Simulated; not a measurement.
# Sr2Al7Ga (Al on 88 % of the Ga sites, one arrangement): unfolded bands

Aim: the bands of Sr2Al7Ga (Al on 88 % of the Ga sites, one arrangement) unfolded onto the small cell's zone, to see what the second element does to them.

Main program and level: unnamed code; DFT, PBE, plane-wave PAW, default files, scalar-relativistic.

The structure was built from a prototype and need not be the compound's stable phase.

**1. The structure**

It takes space group Cm (No. 8, monoclinic). The conventional cell has a = 18.846 Å, b = 6.282 Å, c = 12.704 Å, α = 90.00°, β = 119.64°, γ = 90.00°. Nearest to Sr lie 3 Ga at 3.41 to 3.54 Å and 13 Al at 3.41 to 3.54 Å. Nearest to Sr lie 16 Al at 3.41 to 3.54 Å. Nearest to Sr lie 15 Al at 3.41 to 3.54 Å and 1 Ga at 3.41 Å. Nearest to Sr lie 14 Al at 3.41 to 3.54 Å and 2 Ga at 3.54 Å. Sr has 12 Al at 3.41 to 3.54 Å and 4 Ga at 3.41 to 3.54 Å nearest. Nearest to Sr lie 14 Al at 3.41 to 3.54 Å and 2 Ga at 3.54 Å. It derives from SrGa4. How the cell was made: substitutional alloy; site: Ga; solute: Al; fraction 0.875; sites picked by the rule 'clustered', which a small cell need not show; lattice typed at the start. Farther neighbours are not listed.

**2. Relaxing the atoms**

Atoms near a foreign or missing neighbour move off the ideal sites, so they are relaxed first.

input.yaml

```yaml
crystal:
  lattice:
    - [-4.4421, 4.4421, 0.0]
    - [4.4421, 8.8842, 0.0]
    - [0.0, 4.4421, -11.0419]
  atoms:
    - { symbol: Sr, position: [0.0, 0.0, 0.0] }
    - { symbol: Sr, position: [0.6666666667, 0.1666666667, 0.5] }
    - { symbol: Sr, position: [0.3333333333, 0.3333333333, 0.0] }
    - { symbol: Sr, position: [0.0, 0.5, 0.5] }
    - { symbol: Sr, position: [0.6666666667, 0.6666666667, 0.0] }
    - { symbol: Sr, position: [0.3333333333, 0.8333333333, 0.5] }
    - { symbol: Al, position: [0.75, 0.25, 0.75] }
    - { symbol: Al, position: [0.4166666667, 0.4166666667, 0.25] }
    - { symbol: Al, position: [0.0833333333, 0.5833333333, 0.75] }
    - { symbol: Ga, position: [0.75, 0.75, 0.25] }
    - { symbol: Al, position: [0.4166666667, 0.9166666667, 0.75] }
    - { symbol: Al, position: [0.0833333333, 0.0833333333, 0.25] }
    - { symbol: Al, position: [0.25, 0.25, 0.75] }
    - { symbol: Al, position: [0.9166666667, 0.4166666667, 0.25] }
    - { symbol: Al, position: [0.5833333333, 0.5833333333, 0.75] }
    - { symbol: Ga, position: [0.25, 0.75, 0.25] }
    - { symbol: Al, position: [0.9166666667, 0.9166666667, 0.75] }
    - { symbol: Al, position: [0.5833333333, 0.0833333333, 0.25] }
    - { symbol: Al, position: [0.2066666667, 0.2066666667, 0.38] }
    - { symbol: Al, position: [0.8733333333, 0.3733333333, 0.88] }
    - { symbol: Al, position: [0.54, 0.54, 0.38] }
    - { symbol: Al, position: [0.2066666667, 0.7066666667, 0.88] }
    - { symbol: Al, position: [0.8733333333, 0.8733333333, 0.38] }
    - { symbol: Al, position: [0.54, 0.04, 0.88] }
    - { symbol: Al, position: [0.1266666667, 0.1266666667, 0.62] }
    - { symbol: Al, position: [0.7933333333, 0.2933333333, 0.12] }
    - { symbol: Al, position: [0.46, 0.46, 0.62] }
    - { symbol: Ga, position: [0.1266666667, 0.6266666667, 0.12] }
    - { symbol: Al, position: [0.7933333333, 0.7933333333, 0.62] }
    - { symbol: Al, position: [0.46, 0.96, 0.12] }
kpoints:
  mp_grid: { grid: [6, 6, 6] }
scf:
  occupations: { method: fermi_dirac, width: 0.05 }
  n_extra_bands: 31
hamiltonian:
  xc: pbe
  pseudopotentials: { kind: paw }
output:
  forces: true
relax:
  f_tol: 0.04
  max_steps: 40
```

Run with:

```
dft run input.yaml --threads 8 --pin off --max-ram 12288MiB --backend cpu --events-out ev --progress --plain --runs-dir out
```

Numbers of over 12 decimals in the logs are rounded to 6 here.

Output:

```text
scf.n_extra_bands = 31 over 81 filled bands (N_el = 162.0): the run solves 112 bands
Engine: dft, x86_64-unknown-linux-gnu
Pseudopotentials: kind: paw
Pseudopotential: Sr, paw, valence charge 10, recommended cutoff 420 eV (normal), Sr.paw
Pseudopotential: Al, paw, valence charge 3, recommended cutoff 420 eV (normal), Al.paw
Pseudopotential: Ga, paw, valence charge 13, recommended cutoff 420 eV (normal), Ga.paw
Functional definition: PBE
  parameter kappa = 0.804
  parameter beta = 0.066725
  exchange = pbe_x(kappa = kappa, mu = beta*pi^2/3)
  correlation = pbe_c(beta = beta)
Crystal: 30 atoms, lattice volume = 653.645 Å³
Basis set: ecut = 420 eV, 12823 PW (Γ), exchange–correlation on 90×144×160 points (8 copies of the dense FFT grid, shifted against one another)
Bands: 112, of which v1, the nominal top of the filled ones, is band 81 counted from 1 (80 counted from 0)
Symmetry: 2 space group operations
Space group: Cm (ITA 8), of the structure as read, at distance tolerance 8.7e-5 Å
k-points: 68 of 216 (time reversal used)
Non-local potential: Sr, projectors of the file, l = 0: 3, l = 1: 2, l = 2: 2
Non-local potential: Al, projectors of the file, l = 0: 2, l = 1: 2, l = 2: 1
Non-local potential: Ga, projectors of the file, l = 0: 2, l = 1: 2, l = 2: 3, l = 3: 1
PAW form: soft (Blöchl's): semilocal exchange-correlation on the pseudo side does not see the compensation charge
PAW one-centre angular grid: Sr, 110 points (default); XC on 64 Gauss nodes
PAW one-centre angular grid: Al, 110 points (default); XC on 64 Gauss nodes
PAW one-centre angular grid: Ga, 590 points (default); XC on 64 Gauss nodes
Initial density: superposition of atomic densities (neutral atoms: chi_scale 0, normalization atom), corrected by the library's trained network
Initial wavefunctions: pseudopotential atomic-orbital guess
Functional: x = pbe(κ = 0.804, μ = 0.219515), c = pbe(β = 0.066725)
SCF iter   1: F=—  HF=-43909.311548 eV  |F-HF|=—  |Δ(HF+E_count)|=         —  Δρ=1.35e-3  dr2=3.61e-2  ethr=1.77e-3  ⟨swp⟩=8.9  Hψ=41507  notcnv=0  defer=417
preconditioner: auto → Kerker (q_TF=auto, 2.162 Å⁻¹)  [metal: Δε(μ)=0.006 eV  Ē_g=11.369 eV  σ=0.050 eV  W_gap=0.03  n_scr=108 (ndim 8)  ℏωp=17.8 eV  f_vac=0.000  D(μ)=7.43/eV (n_scr^D=36)]
SCF iter   2: F=—  HF=-43909.308960 eV  |F-HF|=—  |Δ(HF+E_count)|=   2.59e-3  Δρ=8.86e-4  dr2=1.83e-2  ethr=2.23e-5  ⟨swp⟩=2.0  Hψ=13424  notcnv=0  defer=673
SCF iter   3: F=—  HF=-43909.305579 eV  |F-HF|=—  |Δ(HF+E_count)|=   3.38e-3  Δρ=2.13e-4  dr2=4.17e-4  ethr=1.13e-5  ⟨swp⟩=2.0  Hψ=9236  notcnv=0  defer=673
SCF iter   4: F=—  HF=-43909.305502 eV  |F-HF|=—  |Δ(HF+E_count)|=   7.69e-5  Δρ=1.34e-4  dr2=1.46e-4  ethr=2.57e-7  ⟨swp⟩=2.1  Hψ=10718  notcnv=0  defer=673
SCF iter   5: F=—  HF=-43909.305481 eV  |F-HF|=—  |Δ(HF+E_count)|=   2.15e-5  Δρ=7.51e-5  dr2=6.17e-5  ethr=9.00e-8  ⟨swp⟩=2.0  Hψ=7631  notcnv=0  defer=673
SCF iter   6: F=-43909.305469 eV  HF=-43909.305469 eV  |F-HF|=4.54e-7  |Δ(HF+E_count)|=   1.18e-5  Δρ=1.21e-5  dr2=1.62e-6  ethr=2.47e-8  ⟨swp⟩=4.6  Hψ=24000  notcnv=0
SCF 1 converged in 6 iterations: F = -43909.305469 eV  dr2 = 1.62e-6
  greatest PAW one-centre occupation: 0.994 electrons in one spin orbital (limit 2), on the Ga atom at site 9 (counted from 0), in its partial waves of l = 2
relax step   1: F+E_penalty+E_count = -43909.30546871 eV  Δ(F+E_penalty+E_count) = +0.000e0 eV  max|allowed force component| = 6.527e-1 eV/Å  Δτ_max = 0.0000 Å  (6 SCF iters, dr2 threshold 4.00e-5 eV, accepted)
Initial density: handed on by an earlier stage of this run
Initial wavefunctions: those handed on with the density
iter 1 solved again at ethr=8.04e-5 eV; its pass at ethr=3.10e-3 eV (dr2=1.30e-1 eV) is discarded
SCF iter   1: F=—  HF=-43909.465310 eV  |F-HF|=—  |Δ(HF+E_count)|=         —  Δρ=2.17e-3  dr2=1.32e-1  ethr=8.04e-5  ⟨swp⟩=1.5  Hψ=24223  notcnv=0  defer=969
preconditioner: auto → Kerker (q_TF=auto, 2.162 Å⁻¹)  [metal: Δε(μ)=0.010 eV  Ē_g=11.371 eV  σ=0.050 eV  W_gap=0.05  n_scr=108 (ndim 8)  ℏωp=17.8 eV  f_vac=0.000  D(μ)=7.90/eV (n_scr^D=36)]
SCF iter   2: F=—  HF=-43909.450417 eV  |F-HF|=—  |Δ(HF+E_count)|=   1.49e-2  Δρ=1.29e-3  dr2=5.14e-2  ethr=8.04e-5  ⟨swp⟩=1.0  Hψ=6647  notcnv=0  defer=969
SCF iter   3: F=—  HF=-43909.442000 eV  |F-HF|=—  |Δ(HF+E_count)|=   8.42e-3  Δρ=1.72e-4  dr2=4.94e-4  ethr=3.17e-5  ⟨swp⟩=2.0  Hψ=8527  notcnv=0  defer=969
SCF iter   4: F=—  HF=-43909.441967 eV  |F-HF|=—  |Δ(HF+E_count)|=   3.22e-5  Δρ=1.31e-4  dr2=1.12e-4  ethr=3.05e-7  ⟨swp⟩=2.3  Hψ=12410  notcnv=0  defer=970
SCF iter   5: F=—  HF=-43909.441883 eV  |F-HF|=—  |Δ(HF+E_count)|=   8.41e-5  Δρ=4.13e-5  dr2=3.21e-5  ethr=6.93e-8  ⟨swp⟩=2.0  Hψ=10557  notcnv=0  defer=970
SCF iter   6: F=-43909.441877 eV  HF=-43909.441878 eV  |F-HF|=1.13e-6  |Δ(HF+E_count)|=   4.96e-6  Δρ=1.15e-5  dr2=2.20e-6  ethr=1.64e-8  ⟨swp⟩=4.0  Hψ=20386  notcnv=0
SCF 2 converged in 6 iterations: F = -43909.441877 eV  dr2 = 2.20e-6
relax step   2: F+E_penalty+E_count = -43909.44187724 eV  Δ(F+E_penalty+E_count) = -1.364e-1 eV  max|allowed force component| = 1.789e-1 eV/Å  Δτ_max = 0.0764 Å  (6 SCF iters, dr2 threshold 2.66e-5 eV, accepted)
SCF iter   1: F=—  HF=-43909.454545 eV  |F-HF|=—  |Δ(HF+E_count)|=         —  Δρ=6.51e-4  dr2=7.22e-3  ethr=7.19e-5  ⟨swp⟩=3.6  Hψ=14759  notcnv=0  defer=969
preconditioner: auto → Kerker (q_TF=auto, 2.162 Å⁻¹)  [metal: Δε(μ)=0.002 eV  Ē_g=11.362 eV  σ=0.050 eV  W_gap=0.01  n_scr=108 (ndim 8)  ℏωp=17.8 eV  f_vac=0.000  D(μ)=7.59/eV (n_scr^D=36)]
SCF iter   2: F=—  HF=-43909.453800 eV  |F-HF|=—  |Δ(HF+E_count)|=   7.45e-4  Δρ=3.90e-4  dr2=2.86e-3  ethr=4.46e-6  ⟨swp⟩=1.5  Hψ=8827  notcnv=0  defer=969
SCF iter   3: F=—  HF=-43909.453250 eV  |F-HF|=—  |Δ(HF+E_count)|=   5.50e-4  Δρ=6.29e-5  dr2=4.09e-5  ethr=1.77e-6  ⟨swp⟩=2.1  Hψ=8942  notcnv=0  defer=969
SCF iter   4: F=—  HF=-43909.453246 eV  |F-HF|=—  |Δ(HF+E_count)|=   3.85e-6  Δρ=4.52e-5  dr2=1.24e-5  ethr=2.53e-8  ⟨swp⟩=2.0  Hψ=11809  notcnv=0  defer=969
SCF iter   5: F=—  HF=-43909.453236 eV  |F-HF|=—  |Δ(HF+E_count)|=   1.00e-5  Δρ=1.27e-5  dr2=2.37e-6  ethr=7.64e-9  ⟨swp⟩=2.0  Hψ=10351  notcnv=0  defer=969
SCF iter   6: F=-43909.453236 eV  HF=-43909.453236 eV  |F-HF|=4.47e-8  |Δ(HF+E_count)|=   1.13e-7  Δρ=3.63e-6  dr2=1.30e-7  ethr=1.24e-9  ⟨swp⟩=4.0  Hψ=20761  notcnv=0
SCF 3 converged in 6 iterations: F = -43909.453236 eV  dr2 = 1.30e-7
  greatest PAW one-centre occupation: 0.994 electrons in one spin orbital (limit 2), on the Ga atom at site 15 (counted from 0), in its partial waves of l = 2
relax step   3: F+E_penalty+E_count = -43909.45323624 eV  Δ(F+E_penalty+E_count) = -1.136e-2 eV  max|allowed force component| = 2.701e-2 eV/Å  Δτ_max = 0.0223 Å  (6 SCF iters, dr2 threshold 2.00e-6 eV, accepted)
iter 1 solved again at ethr=9.87e-11 eV; its pass at ethr=3.10e-3 eV (dr2=1.60e-7 eV) is discarded
SCF iter   1: F=—  HF=-43909.453090 eV  |F-HF|=—  |Δ(HF+E_count)|=         —  Δρ=4.28e-6  dr2=1.65e-7  ethr=9.87e-11  ⟨swp⟩=1.1  Hψ=18179  notcnv=0  defer=968
preconditioner: auto → Kerker (q_TF=auto, 2.162 Å⁻¹)  [metal: Δε(μ)=0.013 eV  Ē_g=11.362 eV  σ=0.050 eV  W_gap=0.07  n_scr=108 (ndim 8)  ℏωp=17.8 eV  f_vac=0.000  D(μ)=7.61/eV (n_scr^D=36)]
SCF iter   2: F=—  HF=-43909.453236 eV  |F-HF|=—  |Δ(HF+E_count)|=   1.46e-4  Δρ=2.26e-6  dr2=5.43e-8  ethr=6.17e-11  ⟨swp⟩=3.0  Hψ=23906  notcnv=0
SCF iter   3: F=-43909.453236 eV  HF=-43909.453236 eV  |F-HF|=4.83e-9  |Δ(HF+E_count)|=   2.34e-9  Δρ=9.44e-7  dr2=1.14e-8  ethr=3.35e-11  ⟨swp⟩=2.0  Hψ=21248  notcnv=0
SCF 4 converged in 3 iterations: F = -43909.453236 eV  dr2 = 1.14e-8
relax step   4: F+E_penalty+E_count = -43909.45323628 eV  Δ(F+E_penalty+E_count) = -3.710e-8 eV  max|allowed force component| = 2.705e-2 eV/Å  Δτ_max = 0.0000 Å  (3 SCF iters, accepted)
SCF converged after 3 iterations
Free energy (F): -43909.453236 eV
Harris-Foulkes:  -43909.453236 eV  (|F-HF|=4.83e-9)
Internal energy: -43909.391590 eV  (E = F + TS)
E sigma→0 (E₀):  -43909.422413 eV
Entropy (-TS):   -0.061647 eV (-2.055 meV/atom)
Fermi energy:    7.549854 eV
--- Per-component energies (eV) ---
  E_band       = -604.563786
  E_kinetic    = 2284.719177
  E_local      = -13401.637526  (includes V_loc(G=0)·N_el)
  E_nonlocal   = 2700.287494
  E_hartree    = 5550.498850
  E_xc         = -2075.162029
  E_vxc        = -1745.738530  (∫ρ·V_xc dr)
  E_paw        = -31943.859062  (= ΣΔE_a)
  E_vpaw       = -1543.187907  (= ΣTr[D̂ρ^β])
  E_aug_tail   = -0.000392  (compensation charges beyond the density's cutoff)
  E_ewald      = -7024.238102
  E_smearing   = -0.061647  (= −TS)
  E_closure    = 0.000000  (closes the sum)
  Σ components = -43909.453236   (vs F -43909.453236, Δ=0.00e0)
--- Forces (eV/Å), atoms counted from 1 ---
  atom   1  Sr    -0.00583118    -0.00583118    -0.00334041
  atom   2  Sr     0.00121045     0.00121045    -0.00549440
  atom   3  Sr     0.00182824     0.00182824     0.00887856
  atom   4  Sr     0.00253683     0.00253683    -0.00715329
  atom   5  Sr     0.00597053     0.00597053    -0.01133560
  atom   6  Sr    -0.00421108    -0.00421108     0.01186034
  atom   7  Al     0.00610975    -0.00772956     0.00009105
  atom   8  Al    -0.00380911    -0.00867569    -0.00172760
  atom   9  Al     0.00373045     0.00864605    -0.00057472
  atom  10  Ga    -0.01084906     0.00012897    -0.00056580
  atom  11  Al    -0.01047830    -0.00115096     0.00120684
  atom  12  Al     0.01392489     0.01922159     0.00079820
  atom  13  Al    -0.00772956     0.00610975     0.00009105
  atom  14  Al    -0.00867569    -0.00380911    -0.00172760
  atom  15  Al     0.00864605     0.00373045    -0.00057472
  atom  16  Ga     0.00012897    -0.01084906    -0.00056580
  atom  17  Al    -0.00115096    -0.01047830     0.00120684
  atom  18  Al     0.01922159     0.01392489     0.00079820
  atom  19  Al     0.00131257     0.00131257     0.01152559
  atom  20  Al     0.00056832     0.00056832     0.02704929
  atom  21  Al     0.00617427     0.00617427     0.01621115
  atom  22  Al     0.00150113     0.00150113     0.00662297
  atom  23  Al     0.00231785     0.00231785     0.02321232
  atom  24  Al     0.00033170     0.00033170     0.01812458
  atom  25  Al     0.00086399     0.00086399    -0.02231456
  atom  26  Al    -0.00494327    -0.00494327    -0.01794135
  atom  27  Al    -0.00121185    -0.00121185    -0.01133747
  atom  28  Ga    -0.00997374    -0.00997374    -0.00311215
  atom  29  Al     0.00053334     0.00053334    -0.01325513
  atom  30  Al    -0.00805686    -0.00805686    -0.02666683
  max |Σ_I F_I| component: 1.04e-5 eV/Å
--- Relaxed structure (4 steps of the walk, 4 accepted, 0 SCFs on fresh bases) ---
  F+E_penalty+E_count = -43909.45323628 eV   max|allowed force component| = 2.705e-2 eV/Å
  atoms:
    - { symbol: Sr, position: [-0.000257736, -0.00251508, 0.00303056] }
    - { symbol: Sr, position: [0.666219, 0.166133, 0.501429] }
    - { symbol: Sr, position: [0.334067, 0.333206, -0.0013404] }
    - { symbol: Sr, position: [-0.000223747, 0.501196, 0.499252] }
    - { symbol: Sr, position: [0.665328, 0.666548, 0.00279566] }
    - { symbol: Sr, position: [0.334139, 0.834183, 0.497538] }
    - { symbol: Al, position: [0.747279, 0.249744, 0.750360] }
    - { symbol: Al, position: [0.415677, 0.413910, 0.249005] }
    - { symbol: Al, position: [0.084084, 0.585100, 0.749421] }
    - { symbol: Ga, position: [0.754618, 0.748201, 0.249107] }
    - { symbol: Al, position: [0.418224, 0.914604, 0.751394] }
    - { symbol: Al, position: [0.080375, 0.089696, 0.250053] }
    - { symbol: Al, position: [0.252617, 0.249744, 0.750360] }
    - { symbol: Al, position: [0.921408, 0.413910, 0.249005] }
    - { symbol: Al, position: [0.581396, 0.585100, 0.749421] }
    - { symbol: Ga, position: [0.248075, 0.748201, 0.249107] }
    - { symbol: Al, position: [0.915778, 0.914604, 0.751394] }
    - { symbol: Al, position: [0.579876, 0.089696, 0.250053] }
    - { symbol: Al, position: [0.203652, 0.205879, 0.386817] }
    - { symbol: Al, position: [0.872566, 0.373301, 0.881568] }
    - { symbol: Al, position: [0.540529, 0.539470, 0.379472] }
    - { symbol: Al, position: [0.204634, 0.704474, 0.886257] }
    - { symbol: Al, position: [0.873208, 0.874137, 0.379447] }
    - { symbol: Al, position: [0.538210, 0.036984, 0.886595] }
    - { symbol: Al, position: [0.127227, 0.126351, 0.619194] }
    - { symbol: Al, position: [0.794618, 0.297053, 0.113710] }
    - { symbol: Al, position: [0.461522, 0.462731, 0.614225] }
    - { symbol: Ga, position: [0.129849, 0.624093, 0.116210] }
    - { symbol: Al, position: [0.795364, 0.795235, 0.614037] }
    - { symbol: Al, position: [0.459943, 0.959032, 0.121082] }
```

Run time: 71 s. Hardware: 8 threads of AMD EPYC 9B45 (Zen 5), shared host; peak memory 5.4 GiB.

Step by step:

```tsv
step	energy less that of the first step (eV)	largest force component (eV/Å)
1	0.0000	0.6527
2	-0.1364	0.1789
3	-0.1478	0.0270
4	-0.1478	0.0271
```

The run keeps the 2 symmetry operations that it works with, so distortions that break them were not tested.

The atoms that moved most (Å):

```tsv
atom	dx	dy	dz	length
Al19	0.010	0.010	-0.075	0.077
Al24	-0.005	-0.005	-0.073	0.073
Al26	0.011	0.011	0.069	0.071
Al22	-0.001	-0.001	-0.069	0.069
Al29	-0.001	-0.001	0.066	0.066
Al27	0.005	0.005	0.064	0.064
Al12	0.041	0.044	-0.001	0.060
Al18	0.044	0.041	-0.001	0.060
```

Numbers from this step:

```
free energy             : -43909.4532 eV
energy at zero smearing : -43909.4224 eV
smearing term TS        : 0.06165 eV
Fermi energy            : 7.550 eV
symmetry operations     : 2
```

The relaxation ends 4.9 meV an atom lower, with a largest force component of 0.027 eV/Å.

(Continued in part 2 of 3.)

[Logs are printed without paths, hosts, clocks, repeated set-up lines and the standing remarks that a program may print on its own settings, such as how far it seeks lower states.]

[Hosts, paths, dates, database ids (printed as entryN), source tags and the programs' standing remarks are cut or masked in the printed files.]

[Maps of the electrostatic potential energy from the program leave out the sawtooth potential of an applied field or a dipole correction, so their vacuum need not be flat; work functions include it.]
